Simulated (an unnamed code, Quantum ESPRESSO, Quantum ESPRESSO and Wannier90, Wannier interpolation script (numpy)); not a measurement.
# 1 ML V on Os(0001), fcc site, 1 substrate layers: anomalous Hall and Nernst conductivities from Wannier functions

Aim: the intrinsic anomalous Hall and Nernst conductivities of 1 ML V on Os(0001), fcc site, 1 substrate layers, and how far they are converged.

Method: PBE, plane waves, spinors with spin–orbit coupling; Wannier interpolation, in Quantum ESPRESSO and Wannier90.

## 1. Set-up

The cell holds 2 atoms: 1 Os and 1 V. Its edges and angles: a = 2.734 Å, b = 2.734 Å, c = 16.199 Å, α = 90.0°, β = 90.0°, γ = 120.0°. pseudomorphic film on a typed substrate lattice, hard-sphere layer spacings, unrelaxed, 14 A of vacuum. Vacuum lies along c.

 

## 2. The state with spin–orbit coupling

Without spin–orbit coupling the anomalous Hall conductivity of a collinear magnet vanishes, so the run uses two-component states. It also sets the energy scale for the windows of the Wannier step. With the coupling on, the direction of the moments lowers the symmetry and decides which components may be finite.

Starting order: parallel moments, majority spin along (0.00, 0.00, 1.00).

The input, scf.in:

```
&control
  calculation = 'scf', prefix = 'w', outdir = './tmp', pseudo_dir = './pseudo'
/
&system
  ibrav = 0, nat = 2, ntyp = 2
  ecutwfc = 71
  occupations = 'smearing', smearing = 'fd', degauss = 0.003675
  nbnd = 55
  noncolin = .true., lspinorb = .true.
  starting_magnetization(1) = 0.094, angle1(1) = 0.0000, angle2(1) = 0.0000
  starting_magnetization(2) = 0.173, angle1(2) = 0.0000, angle2(2) = 0.0000
/
&electrons
  conv_thr = 1e-09, mixing_beta = 0.4, mixing_mode = 'plain', electron_maxstep = 100
/
CELL_PARAMETERS angstrom
 2.73410000 0.00000000 0.00000000
 -1.36705000 2.36780000 0.00000000
 0.00000000 0.00000000 16.19917100
ATOMIC_SPECIES
 Os 1.0 Os.upf
 V 1.0 V.upf
ATOMIC_POSITIONS crystal
 Os 0.00000000 0.00000000 0.43212100
 V 0.66666700 0.33333300 0.56787900
K_POINTS automatic
 9 9 1 0 0 0
```

Command:

```
$ OMP_NUM_THREADS=1 mpirun -n 2 pw.x -nk 2 -in scf.in > scf.out
```

The program printed:

```text
[excerpt: banner, timings and solver notes left out]
Program PWSCF v.7.5 starts
     bravais-lattice index     =            0
     lattice parameter (alat)  =       5.1667  a.u.
     unit-cell volume          =     707.6994 (a.u.)^3
     number of atoms/cell      =            2
     number of atomic types    =            2
     number of electrons       =        29.00
     number of Kohn-Sham states=           55
     kinetic-energy cutoff     =      71.0000  Ry
     charge density cutoff     =     284.0000  Ry
     scf convergence threshold =      1.0E-09
     mixing beta               =       0.4000
     number of iterations used =            8  plain     mixing
     Exchange-correlation= PBE
                           (   1   4   3   4   0   0   0)
     Noncollinear calculation with spin-orbit
     celldm(1)=   5.166700  celldm(2)=   0.000000  celldm(3)=   0.000000
     celldm(4)=   0.000000  celldm(5)=   0.000000  celldm(6)=   0.000000
     crystal axes: (cart. coord. in units of alat)
               a(1) = (   1.000000   0.000000   0.000000 )
               a(2) = (  -0.500000   0.866025   0.000000 )
               a(3) = (   0.000000   0.000000   5.924864 )
     reciprocal axes: (cart. coord. in units 2 pi/alat)
               b(1) = (  1.000000  0.577350 -0.000000 )
[... cut ...]
     estimated scf accuracy    <          3.0E-09 Ry
     total magnetization       =     0.00     0.00     1.50 Bohr mag/cell
     absolute magnetization    =     1.67 Bohr mag/cell
     iteration # 90     ecut=    71.00 Ry     beta= 0.40
     total energy              =    -350.19678548 Ry
     estimated scf accuracy    <          3.5E-09 Ry
     total magnetization       =     0.00     0.00     1.50 Bohr mag/cell
     absolute magnetization    =     1.67 Bohr mag/cell
     iteration # 91     ecut=    71.00 Ry     beta= 0.40
     total energy              =    -350.19678636 Ry
     estimated scf accuracy    <          2.3E-09 Ry
     total magnetization       =    -0.00     0.00     1.50 Bohr mag/cell
     absolute magnetization    =     1.67 Bohr mag/cell
     iteration # 92     ecut=    71.00 Ry     beta= 0.40
     total energy              =    -350.19678690 Ry
     estimated scf accuracy    <          4.1E-09 Ry
     total magnetization       =     0.00     0.00     1.50 Bohr mag/cell
     absolute magnetization    =     1.67 Bohr mag/cell
     iteration # 93     ecut=    71.00 Ry     beta= 0.40
     total energy              =    -350.19678647 Ry
     estimated scf accuracy    <          3.2E-09 Ry
     total magnetization       =    -0.00     0.00     1.50 Bohr mag/cell
     absolute magnetization    =     1.67 Bohr mag/cell
     iteration # 94     ecut=    71.00 Ry     beta= 0.40
     iteration # 94     ecut=    71.00 Ry     beta= 0.40
```

Run time: 22 min. Hardware: 2 MPI ranks of Arm Neoverse V2, shared host.

The run was cut off at its time limit.

## 3. Summary of results

```json
{
  "Hall conductivities": "none obtained"
}
```

In words: The self-consistent run was stopped at its time limit, so no Wannier model was built.

[Logs and program files are shortened in this print: banners, set-up blocks, solver, clock and traceback lines can be left out without a mark of their own.]

[Logs are printed without paths, hosts, clocks, repeated set-up lines and the standing remarks that a program may print on its own settings, such as how far it seeks lower states.]

[Hosts, paths, dates, database ids (printed as entryN), source tags and the programs' standing remarks are cut or masked in the printed files.]

[Where a cell is said to come from a database of computed structures, the database is the Materials Project.]

[Lattice constants of own cells that a recipe calls measured were typed without a cited source.]
